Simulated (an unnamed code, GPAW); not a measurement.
# Ballistic transport through pentane-1,5-dithiol between two Al chains, from relaxation to T(E), part 3 of 4

How well does pentane-1,5-dithiol between two Al chains conduct once its atoms have relaxed, and how much do cheaper levels lose?

GPAW 26.7.0 and the unnamed code; unnamed-code plane waves; relaxation of the junction with the lead ends held (the session's first sound run).

So far, transmission at the Fermi level (one spin): step 3 (plane-wave reference (PBE)) 3.0e-5. Also open channels of the lead at the Fermi level (one spin): step 3 2.

## Step 4: GPAW, dzp

The script solves lead and junction separately, takes H and S in the orbital basis, and joins semi-infinite leads through their self-energies; the dzp basis is the working standard.

This step: GPAW LCAO, PAW setups; Landauer transmission from Green's functions with principal layers (ASE), zero bias (GPAW 26.7.0).

The input, run.py:

```python
import json
import numpy as np
from ase import Atoms
from ase.transport.calculators import TransportCalculator
from gpaw import GPAW, FermiDirac
from gpaw.lcao.tools import get_lcao_hamiltonian
from scipy.linalg import eigh

# The junction with lead layers at both ends, along the third cell vector
device = Atoms(
    ['Al', 'Al', 'Al', 'Al', 'Al', 'Al', 'Al', 'S', 'H', 'H', 'C', 'C', 'H', 'H', 'H', 'C', 'H', 'H', 'H', 'C', 'C', 'H', 'H', 'S', 'Al', 'Al', 'Al', 'Al', 'Al', 'Al', 'Al'],
    positions=[
        [5.92095, 6.08265, 1.20000],
        [5.92095, 6.08265, 3.60000],
        [5.92095, 6.08265, 6.00000],
        [5.92095, 6.08265, 8.40000],
        [5.92095, 6.08265, 10.80000],
        [6.07809, 7.91514, 12.52335],
        [5.90922, 5.84502, 13.96757],
        [5.79233, 4.46350, 15.73289],
        [5.16220, 6.33014, 17.18928],
        [6.92001, 6.04907, 17.21324],
        [5.93942, 5.55690, 17.23946],
        [5.78961, 4.72061, 18.51830],
        [4.81002, 4.21784, 18.50724],
        [6.54756, 3.92176, 18.51612],
        [5.16673, 6.35653, 19.80570],
        [5.92770, 5.55833, 19.80579],
        [6.90631, 6.06696, 19.80567],
        [6.54791, 3.92248, 21.09602],
        [4.81027, 4.21791, 21.10460],
        [5.78968, 4.72103, 21.09352],
        [5.93918, 5.55797, 22.37207],
        [6.91992, 6.04988, 22.39817],
        [5.16212, 6.33147, 22.42137],
        [5.79154, 4.46468, 23.87800],
        [5.90542, 5.84532, 25.64438],
        [6.06584, 7.91540, 27.09017],
        [5.92095, 6.08265, 28.81464],
        [5.92095, 6.08265, 31.21464],
        [5.92095, 6.08265, 33.61464],
        [5.92095, 6.08265, 36.01464],
        [5.92095, 6.08265, 38.41464]],
    cell=[[11.8419, 0.0, 0.0], [0.0, 12.16529, 0.0], [0.0, 0.0, 39.61464]],
    pbc=True)

# One principal layer of the lead: the first 4 atoms of the device
lead = Atoms(
    ['Al', 'Al', 'Al', 'Al'],
    positions=[
        [5.92095, 6.08265, 1.20000],
        [5.92095, 6.08265, 3.60000],
        [5.92095, 6.08265, 6.00000],
        [5.92095, 6.08265, 8.40000]],
    cell=[[11.8419, 0.0, 0.0], [0.0, 12.16529, 0.0], [0.0, 0.0, 9.6]],
    pbc=True)

settings = dict(mode='lcao', basis='dzp', xc='PBE', h=0.2,
                occupations=FermiDirac(0.1), maxiter=250,
                mixer=dict(beta=0.1, nmaxold=8, weight=100.0),
                convergence=dict(density=0.0001))
energies = np.arange(-2, 2 + 1e-9, 0.025)
eta = 0.0001
n1, n2 = 1, 1
# k and -k transmit alike, so half of the mesh across the current serves
mesh = [(i, j) for i in range(n1) for j in range(n2) if (i, j) <= (-i % n1, -j % n2)]
weights = np.array([1 if (i, j) == (-i % n1, -j % n2) else 2 for i, j in mesh]) / (n1 * n2)

# [... helper functions left out ...]
fermi_lead = ground_state(lead, (1, 1, 12), 'lead.txt')
fermi_device = ground_state(device, (1, 1, 2), 'device.txt')
# [... loop over the mesh left out, but for ...]
        # Shift the lead onto the potential of the device's first layer
        shift = ((H[:, 0, 0] - H0[:, 0, 0]) / S0[0, 0]).real.mean()
# [...]
kT = 8.617333e-5 * 300
bias = [0.1, 0.2, 0.5, 1.0, 1.5, 2.0]
# [... integrals and printing left out ...]
```

Command:

```sh
$ OMP_NUM_THREADS=1 OPENBLAS_NUM_THREADS=1 python run.py
```

Output:

```text
basis functions: device 323, principal layer 52
Fermi level: lead -3.5888 eV, device -3.3443 eV; lead shifted by 0.0134 eV
largest coupling past the next layer 1.83e-15 eV, largest misfit of the first layer 0.046 eV
  E-E_F (eV)   T (one spin)  channels
    -2.000    1.9903e-07    1.0000
    -1.975    8.4951e-05    1.0000
    -1.950    3.4085e-07    1.0000
    -1.925    1.3525e-07    1.0000
    -1.900    6.9915e-08    1.0000
    -1.875    2.1196e-08    1.0000
    -1.850    2.2594e-10    1.0000
    -1.825    5.5809e-08    1.0000
    -1.800    2.9227e-07    1.0000
    -1.775    9.2167e-07    1.0000
    -1.750    2.3793e-06    1.0000
    -1.725    5.5883e-06    1.0000
    -1.700    1.2607e-05    1.0000
    -1.675    2.8362e-05    1.0000
    -1.650    6.5812e-05    1.0000
    -1.625    1.6388e-04    1.0000
[...]
1.825    2.2010e-02    3.0000
     1.850    1.9649e-02    3.0000
     1.875    1.7680e-02    3.0000
     1.900    1.6023e-02    3.0000
     1.925    1.4617e-02    3.0000
     1.950    1.3416e-02    3.0000
     1.975    1.2383e-02    3.0000
     2.000    1.1488e-02    3.0000
conductance at 300 K: 3.051e-05 G0 a cell; thermopower 4.046 uV/K
current from the zero-bias T(E) at 0.1 V: 0.00023521 uA
current from the zero-bias T(E) at 0.2 V: 0.00046343 uA
current from the zero-bias T(E) at 0.5 V: 0.001045 uA
current from the zero-bias T(E) at 1.0 V: 0.0014296 uA
current from the zero-bias T(E) at 1.5 V: 0.0014907 uA
current from the zero-bias T(E) at 2.0 V: 0.0017766 uA
```

Numbers from this step:

```
conductance                                    : 3.05e-5 G₀
thermopower                                    : 4.046 μV/K
largest coupling past the next principal layer : 1.83e-15 eV
largest misfit of the first principal layer    : 0.04625 eV
shift that aligns the lead                     : 0.01344 eV
basis functions of the junction                : 323
basis functions of a principal layer           : 52
transmission at the Fermi level (one spin)     : 3.09e-5
```

One spin. Transmission, zone mean against energy, zero at the Fermi level:

| energy (eV) | transmission, zone mean |
| --- | --- |
| -2.000 | 2.0e-7 |
| -1.900 | 7.0e-8 |
| -1.800 | 2.9e-7 |
| -1.700 | 1.3e-5 |
| -1.600 | 4.6e-4 |
| -1.500 | 0.450 |
| -1.475 | 0.673 |
| -1.400 | 7.0e-4 |
| -1.300 | 7.0e-6 |
| -1.200 | 0 |
| -1.100 | 0 |
| -1.000 | 0 |
| -0.900 | 2.1e-12 |
| -0.800 | 3.4e-12 |
| -0.700 | 0 |
| -0.600 | 0 |
| -0.500 | 0 |
| -0.400 | 1.4e-12 |
| -0.300 | 1.7e-5 |
| -0.200 | 2.6e-5 |
| -0.100 | 3.1e-5 |
| 0.000 | 3.1e-5 |
| 0.100 | 2.7e-5 |
| 0.200 | 2.2e-5 |
| 0.300 | 1.6e-5 |
| 0.400 | 1.1e-5 |
| 0.500 | 6.3e-6 |
| 0.600 | 3.0e-6 |
| 0.700 | 1.5e-6 |
| 0.800 | 1.7e-6 |
| 0.900 | 1.9e-6 |
| 1.000 | 3.9e-5 |
| 1.100 | 5.6e-4 |
| 1.200 | 0.00619 |
| 1.300 | 0.0659 |
| 1.400 | 0.297 |
| 1.425 | 0.321 |
| 1.500 | 0.236 |
| 1.600 | 0.0980 |
| 1.700 | 0.0448 |
| 1.800 | 0.0249 |
| 1.900 | 0.0160 |
| 2.000 | 0.0115 |

Crossings of the lead's bands, unfolded to its shortest repeat. Table of open channels, zone mean by energy, zero at the Fermi level:

energy (eV), open channels, zone mean and a bar:
```
   -2.000       1.00 ##########
   -1.900       1.00 ##########
   -1.800       1.00 ##########
   -1.700       1.00 ##########
   -1.600       1.00 ##########
   -1.500       1.00 ##########
   -1.400       1.00 ##########
   -1.300       1.00 ##########
   -1.200       0.00 
   -1.100       0.00 
   -1.000       0.00 
   -0.900       0.00 
   -0.800       0.00 
   -0.700       0.00 
   -0.600       0.00 
   -0.500       0.00 
   -0.400       0.00 
   -0.300       2.00 ####################
   -0.200       2.00 ####################
   -0.100       2.00 ####################
    0.000       2.00 ####################
    0.100       2.00 ####################
    0.200       2.00 ####################
    0.300       2.00 ####################
    0.400       2.00 ####################
    0.500       2.00 ####################
    0.600       2.00 ####################
    0.700       2.00 ####################
    0.800       2.00 ####################
    0.900       2.00 ####################
    1.000       3.00 ##############################
    1.100       3.00 ##############################
    1.200       3.00 ##############################
    1.300       3.00 ##############################
    1.400       3.00 ##############################
    1.500       3.00 ##############################
    1.600       3.00 ##############################
    1.700       3.00 ##############################
    1.800       3.00 ##############################
    1.900       3.00 ##############################
    2.000       3.00 ##############################
```

Not self-consistent under bias; the bias window is split evenly. The current through one cell, from the zero-bias transmission by bias:

| bias (V) | current through one cell, from the zero-bias transmission (nA) |
| --- | --- |
| 0.100 | 0.235 |
| 0.200 | 0.463 |
| 0.500 | 1.04 |
| 1.000 | 1.43 |
| 1.500 | 1.49 |
| 2.000 | 1.78 |

Transmission of the three most open eigenchannels against energy, zero at the Fermi level:

| energy (eV) | channel 1 | channel 2 | channel 3 |
| --- | --- | --- | --- |
| -1.700 | 1.3e-5 | 0 | 0 |
| -1.600 | 4.6e-4 | 0 | 0 |
| -1.500 | 0.450 | 0 | 0 |
| -1.400 | 7.0e-4 | 0 | 0 |
| -1.300 | 7.0e-6 | 0 | 0 |
| -1.200 | 0 | 0 | 0 |
| -1.100 | 0 | 0 | 0 |
| -1.000 | 0 | 0 | 0 |
| -0.900 | 2.1e-12 | 0 | 0 |
| -0.800 | 3.4e-12 | 0 | 0 |
| -0.700 | 0 | 0 | 0 |
| -0.600 | 0 | 0 | 0 |
| -0.500 | 0 | 0 | 0 |
| -0.400 | 1.1e-12 | 0 | 0 |
| -0.300 | 9.2e-6 | 7.6e-6 | 0 |
| -0.200 | 1.8e-5 | 7.9e-6 | 0 |
| -0.100 | 2.4e-5 | 6.5e-6 | 0 |
| 0.000 | 2.6e-5 | 5.4e-6 | 0 |
| 0.100 | 2.3e-5 | 4.5e-6 | 0 |
| 0.200 | 1.8e-5 | 3.8e-6 | 0 |
| 0.300 | 1.3e-5 | 3.2e-6 | 0 |
| 0.400 | 8.3e-6 | 2.6e-6 | 0 |
| 0.500 | 4.2e-6 | 2.1e-6 | 0 |
| 0.600 | 1.7e-6 | 1.3e-6 | 0 |
| 0.700 | 1.5e-6 | 3.6e-8 | 0 |
| 0.800 | 1.3e-6 | 3.5e-7 | 0 |
| 0.900 | 1.2e-6 | 7.0e-7 | 2.9e-12 |
| 1.000 | 3.8e-5 | 1.1e-6 | 1.7e-7 |
| 1.100 | 5.6e-4 | 1.0e-6 | 6.7e-9 |
| 1.200 | 0.00618 | 1.0e-6 | 8.3e-10 |
| 1.300 | 0.0659 | 1.0e-6 | 1.9e-9 |
| 1.400 | 0.297 | 1.0e-6 | 1.3e-10 |
| 1.500 | 0.236 | 1.0e-6 | 2.4e-9 |
| 1.600 | 0.0980 | 1.1e-6 | 1.8e-8 |
| 1.700 | 0.0448 | 1.2e-6 | 5.8e-8 |
| 1.800 | 0.0249 | 1.3e-6 | 1.5e-7 |
| 1.900 | 0.0160 | 1.4e-6 | 3.2e-7 |
| 2.000 | 0.0115 | 1.6e-6 | 6.4e-7 |

Couplings past the next layer reach 1.8e-15 eV, small enough to drop; the matrix elements of the cell's first layer differ from the bulk lead's by up to 0.046 eV. That layer keeps its own values in the calculation, and only beyond it is the lead taken as perfect. The Fermi levels of lead and junction count from different zeros of potential, one for each periodic cell; with both set to zero, the small remaining shift is what aligns them. By hand: G = 3.05e-5 × 77.48 μS = 0.00236 μS, a resistance of 4.2e5 kΩ; at 0.1 V a linear junction would pass 2.4e-4 μA, and the integral over the bias window gives 2.4e-4 μA. Mott's formula, S = -(π²/3)(k_B²T/e) d ln T/dE, has the prefactor 7.33 μV/K·eV at 300 K; T = 3.13e-5 at -0.025 eV and 3.03e-5 at 0.025 eV give a slope of -0.618 per eV and S = 4.53 μV/K, beside 4.05 μV/K from the thermal integral, which interpolates the same grid.

## Step 5: GPAW, szp: basis = "szp(dzp)"

One radial function a shell plus polarisation makes the matrices smaller; the question is what that costs.

Changes to run.py since step 4:

```diff
@@ -57,3 +57,3 @@
 
-settings = dict(mode='lcao', basis='dzp', xc='PBE', h=0.2,
+settings = dict(mode='lcao', basis='szp(dzp)', xc='PBE', h=0.2,
                 occupations=FermiDirac(0.1), maxiter=250,
```

Output:

```text
basis functions: device 229, principal layer 36
Fermi level: lead -4.0943 eV, device -3.7661 eV; lead shifted by 0.0214 eV
largest coupling past the next layer 1.42e-15 eV, largest misfit of the first layer 0.055 eV
  E-E_F (eV)   T (one spin)  channels
    -2.000    7.7289e-07    1.0000
    -1.975    1.5165e-02    1.0000
    -1.950    3.2463e-07    1.0000
[...]
1.975    1.0649e-02    3.0000
     2.000    1.0158e-02    3.0000
conductance at 300 K: 3.9894e-05 G0 a cell; thermopower -3.459 uV/K
current from the zero-bias T(E) at 0.1 V: 0.00030747 uA
current from the zero-bias T(E) at 0.2 V: 0.00060546 uA
current from the zero-bias T(E) at 0.5 V: 0.0013673 uA
current from the zero-bias T(E) at 1.0 V: 0.0019413 uA
current from the zero-bias T(E) at 1.5 V: 0.0021185 uA
current from the zero-bias T(E) at 2.0 V: 0.0045825 uA
```

This step gave:

- conductance: 3.99e-5 G₀
- thermopower: -3.459 μV/K
- largest coupling past the next principal layer: 1.42e-15 eV
- largest misfit of the first principal layer: 0.05463 eV
- shift that aligns the lead: 0.02138 eV
- basis functions of the junction: 229
- basis functions of a principal layer: 36
- transmission at the Fermi level (one spin): 4.05e-5

The conductance, 4.0e-5 G₀, lies 31 % above that of the dzp run.

## Step 6: GPAW, sz: basis = "sz(dzp)"

The minimal basis is the cheapest rung: no second zeta and no polarisation.

Changes to run.py since step 5:

```diff
@@ -57,3 +57,3 @@
 
-settings = dict(mode='lcao', basis='szp(dzp)', xc='PBE', h=0.2,
+settings = dict(mode='lcao', basis='sz(dzp)', xc='PBE', h=0.2,
                 occupations=FermiDirac(0.1), maxiter=250,
```

Output:

```text
basis functions: device 94, principal layer 16
Fermi level: lead -4.3665 eV, device -3.9939 eV; lead shifted by 0.0283 eV
largest coupling past the next layer 7.79e-16 eV, largest misfit of the first layer 0.064 eV
  E-E_F (eV)   T (one spin)  channels
    -2.000    1.1814e-06    1.0000
    -1.975    3.0752e-05    1.0000
    -1.950    3.2553e-07    1.0000
[...]
1.975    7.7645e-03    3.0000
     2.000    7.3492e-03    3.0000
conductance at 300 K: 4.0559e-05 G0 a cell; thermopower -3.624 uV/K
current from the zero-bias T(E) at 0.1 V: 0.00031297 uA
current from the zero-bias T(E) at 0.2 V: 0.00061848 uA
current from the zero-bias T(E) at 0.5 V: 0.0014272 uA
current from the zero-bias T(E) at 1.0 V: 0.0021548 uA
current from the zero-bias T(E) at 1.5 V: 0.0026597 uA
current from the zero-bias T(E) at 2.0 V: 0.0052307 uA
```

Numbers from this step:

* conductance: 4.06e-5 G₀
* thermopower: -3.624 μV/K
* largest coupling past the next principal layer: 7.79e-16 eV
* largest misfit of the first principal layer: 0.06409 eV
* shift that aligns the lead: 0.02833 eV
* basis functions of the junction: 94
* basis functions of a principal layer: 16
* transmission at the Fermi level (one spin): 4.10e-5

The conductance, 4.1e-5 G₀, lies 33 % above that of the dzp run.

## Step 7: revPBE in the dzp basis: xc = "revPBE"

Back in the dzp basis, the functional changes from PBE to revPBE, to set the spread between functionals beside that between bases.

Changes to run.py since step 6:

```diff
@@ -57,3 +57,3 @@
 
-settings = dict(mode='lcao', basis='sz(dzp)', xc='PBE', h=0.2,
+settings = dict(mode='lcao', basis='dzp', xc='revPBE', h=0.2,
                 occupations=FermiDirac(0.1), maxiter=250,
```

Output:

```text
basis functions: device 323, principal layer 52
Fermi level: lead -3.5383 eV, device -3.2929 eV; lead shifted by 0.0100 eV
largest coupling past the next layer 1.13e-15 eV, largest misfit of the first layer 0.040 eV
  E-E_F (eV)   T (one spin)  channels
    -2.000    3.2096e-07    1.0000
    -1.975    7.1643e-06    1.0000
    -1.950    2.2436e-07    1.0000
[...]
1.975    1.3922e-02    3.0000
     2.000    1.2845e-02    3.0000
conductance at 300 K: 2.8027e-05 G0 a cell; thermopower 4.155 uV/K
current from the zero-bias T(E) at 0.1 V: 0.00021608 uA
current from the zero-bias T(E) at 0.2 V: 0.00042584 uA
current from the zero-bias T(E) at 0.5 V: 0.00096112 uA
current from the zero-bias T(E) at 1.0 V: 0.001316 uA
current from the zero-bias T(E) at 1.5 V: 0.0013707 uA
current from the zero-bias T(E) at 2.0 V: 0.0014849 uA
```

This step gave:

- conductance: 2.80e-5 G₀
- thermopower: 4.155 μV/K
- largest coupling past the next principal layer: 1.13e-15 eV
- largest misfit of the first principal layer: 0.04001 eV
- shift that aligns the lead: 0.01000 eV
- basis functions of the junction: 323
- basis functions of a principal layer: 52
- transmission at the Fermi level (one spin): 2.84e-5

One spin. The transmission, zone mean by energy, zero at the Fermi level:

| energy (eV) | transmission, zone mean |
| --- | --- |
| -2.000 | 3.2e-7 |
| -1.900 | 8.4e-8 |
| -1.800 | 1.2e-7 |
| -1.700 | 8.1e-6 |
| -1.600 | 2.9e-4 |
| -1.500 | 0.675 |
| -1.475 | 0.854 |
| -1.400 | 8.8e-4 |
| -1.300 | 5.4e-6 |
| -1.200 | 0 |
| -1.100 | 0 |
| -1.000 | 0 |
| -0.900 | 0 |
| -0.800 | 3.6e-12 |
| -0.700 | 0 |
| -0.600 | 0 |
| -0.500 | 0 |
| -0.400 | 2.2e-12 |
| -0.300 | 1.5e-5 |
| -0.200 | 2.4e-5 |
| -0.100 | 2.8e-5 |
| 0.000 | 2.8e-5 |
| 0.100 | 2.5e-5 |
| 0.200 | 2.0e-5 |
| 0.300 | 1.5e-5 |
| 0.400 | 1.0e-5 |
| 0.500 | 5.8e-6 |
| 0.600 | 2.7e-6 |
| 0.700 | 1.3e-6 |
| 0.800 | 1.5e-6 |
| 0.900 | 1.8e-6 |
| 1.000 | 5.6e-6 |
| 1.100 | 2.8e-4 |
| 1.200 | 0.00341 |
| 1.300 | 0.0365 |
| 1.400 | 0.230 |
| 1.450 | 0.308 |
| 1.500 | 0.274 |
| 1.600 | 0.125 |
| 1.700 | 0.0553 |
| 1.800 | 0.0294 |
| 1.900 | 0.0184 |
| 2.000 | 0.0128 |

The conductance, 2.8e-5 G₀, lies 8.1 % below that of the dzp run.

## Step 8: The structure as built: geometry = "as built"

The dzp basis with PBE on the structure as first built shows what the relaxation was worth.

Changes to run.py since step 7:

```diff
@@ -17,23 +17,23 @@
         [5.92095, 6.08265, 10.80000],
-        [6.07809, 7.91514, 12.52335],
-        [5.90922, 5.84502, 13.96757],
-        [5.79233, 4.46350, 15.73289],
-        [5.16220, 6.33014, 17.18928],
-        [6.92001, 6.04907, 17.21324],
-        [5.93942, 5.55690, 17.23946],
-        [5.78961, 4.72061, 18.51830],
-        [4.81002, 4.21784, 18.50724],
-        [6.54756, 3.92176, 18.51612],
-        [5.16673, 6.35653, 19.80570],
-        [5.92770, 5.55833, 19.80579],
-        [6.90631, 6.06696, 19.80567],
-        [6.54791, 3.92248, 21.09602],
-        [4.81027, 4.21791, 21.10460],
-        [5.78968, 4.72103, 21.09352],
-        [5.93918, 5.55797, 22.37207],
-        [6.91992, 6.04988, 22.39817],
-        [5.16212, 6.33147, 22.42137],
-        [5.79154, 4.46468, 23.87800],
-        [5.90542, 5.84532, 25.64438],
-        [6.06584, 7.91540, 27.09017],
+        [5.92095, 6.08265, 13.20000],
+        [5.92095, 6.08265, 15.60000],
+        [6.91501, 4.12960, 15.79357],
+        [8.58849, 5.02176, 17.26197],
+        [8.58826, 3.25001, 17.26683],
+        [7.94576, 4.13602, 17.28793],
+        [7.07651, 4.13808, 18.54257],
+        [6.42811, 5.02333, 18.55051],
+        [6.42533, 3.25485, 18.55080],
+        [8.59190, 5.01917, 19.80732],
+        [7.93980, 4.13718, 19.80732],
+        [8.58993, 3.25372, 19.80732],
+        [6.42533, 3.25487, 21.06384],
+        [6.42812, 5.02334, 21.06414],
+        [7.07652, 4.13809, 21.07208],
+        [7.94576, 4.13601, 22.32671],
+        [8.58826, 3.25000, 22.34781],
+        [8.58850, 5.02175, 22.35268],
+        [6.91501, 4.12960, 23.82108],
+        [5.92095, 6.08265, 24.01464],
+        [5.92095, 6.08265, 26.41464],
         [5.92095, 6.08265, 28.81464],
@@ -57,3 +57,3 @@
 
-settings = dict(mode='lcao', basis='dzp', xc='revPBE', h=0.2,
+settings = dict(mode='lcao', basis='dzp', xc='PBE', h=0.2,
                 occupations=FermiDirac(0.1), maxiter=250,
```

Output:

```text
basis functions: device 323, principal layer 52
Fermi level: lead -3.5888 eV, device -3.3965 eV; lead shifted by 0.0100 eV
largest coupling past the next layer 1.83e-15 eV, largest misfit of the first layer 0.048 eV
  E-E_F (eV)   T (one spin)  channels
    -2.000    9.1488e-01    1.0000
    -1.975    9.4302e-01    1.0000
    -1.950    7.1050e-01    1.0000
[...]
1.975    1.1476e-03    3.0000
     2.000    1.1607e-03    3.0000
conductance at 300 K: 0.12247 G0 a cell; thermopower 124.3 uV/K
current from the zero-bias T(E) at 0.1 V: 1.0165 uA
current from the zero-bias T(E) at 0.2 V: 2.2428 uA
current from the zero-bias T(E) at 0.5 V: 4.3519 uA
current from the zero-bias T(E) at 1.0 V: 4.5131 uA
current from the zero-bias T(E) at 1.5 V: 4.5169 uA
current from the zero-bias T(E) at 2.0 V: 4.5237 uA
```

Numbers from this step:

| Item | Value |
| --- | --- |
| conductance | 0.1225 G₀ |
| thermopower | 124.3 μV/K |
| largest coupling past the next principal layer | 1.83e-15 eV |
| largest misfit of the first principal layer | 0.04772 eV |
| shift that aligns the lead | 0.01002 eV |
| transmission at the Fermi level (one spin) | 0.08475 |

One spin. Table of transmission, zone mean by energy, zero at the Fermi level:

| energy (eV) | transmission, zone mean |
| --- | --- |
| -2.000 | 0.915 |
| -1.900 | 0.859 |
| -1.800 | 2.0e-4 |
| -1.700 | 8.2e-5 |
| -1.600 | 2.5e-6 |
| -1.500 | 2.1e-5 |
| -1.400 | 4.7e-5 |
| -1.300 | 1.1e-5 |
| -1.200 | 1.0e-12 |
| -1.100 | 0 |
| -1.000 | 0 |
| -0.900 | 0 |
| -0.800 | 0 |
| -0.700 | 0 |
| -0.600 | 0 |
| -0.500 | 0 |
| -0.400 | 2.8e-10 |
| -0.300 | 0.00839 |
| -0.200 | 0.0891 |
| -0.100 | 0.408 |
| 0.000 | 0.0848 |
| 0.100 | 0.00497 |
| 0.200 | 5.9e-4 |
| 0.300 | 1.6e-4 |
| 0.400 | 1.2e-4 |
| 0.500 | 1.4e-4 |
| 0.600 | 1.8e-4 |
| 0.700 | 2.3e-4 |
| 0.800 | 2.8e-4 |
| 0.900 | 3.3e-4 |
| 1.000 | 5.4e-4 |
| 1.100 | 6.5e-4 |
| 1.200 | 7.3e-4 |
| 1.300 | 8.0e-4 |
| 1.400 | 8.6e-4 |
| 1.500 | 9.1e-4 |
| 1.600 | 9.6e-4 |
| 1.700 | 0.00101 |
| 1.800 | 0.00106 |
| 1.900 | 0.00111 |
| 2.000 | 0.00116 |

The conductance, 0.122 G₀, lies a factor of 4014 above that of the dzp run.

(Part 3 of 4 ends here.)

[Logs are printed without paths, hosts, clocks, repeated set-up lines and the standing remarks that a program may print on its own settings, such as how far it seeks lower states.]

[Hosts, paths, dates, database ids (printed as entryN), source tags and the programs' standing remarks are cut or masked in the printed files.]
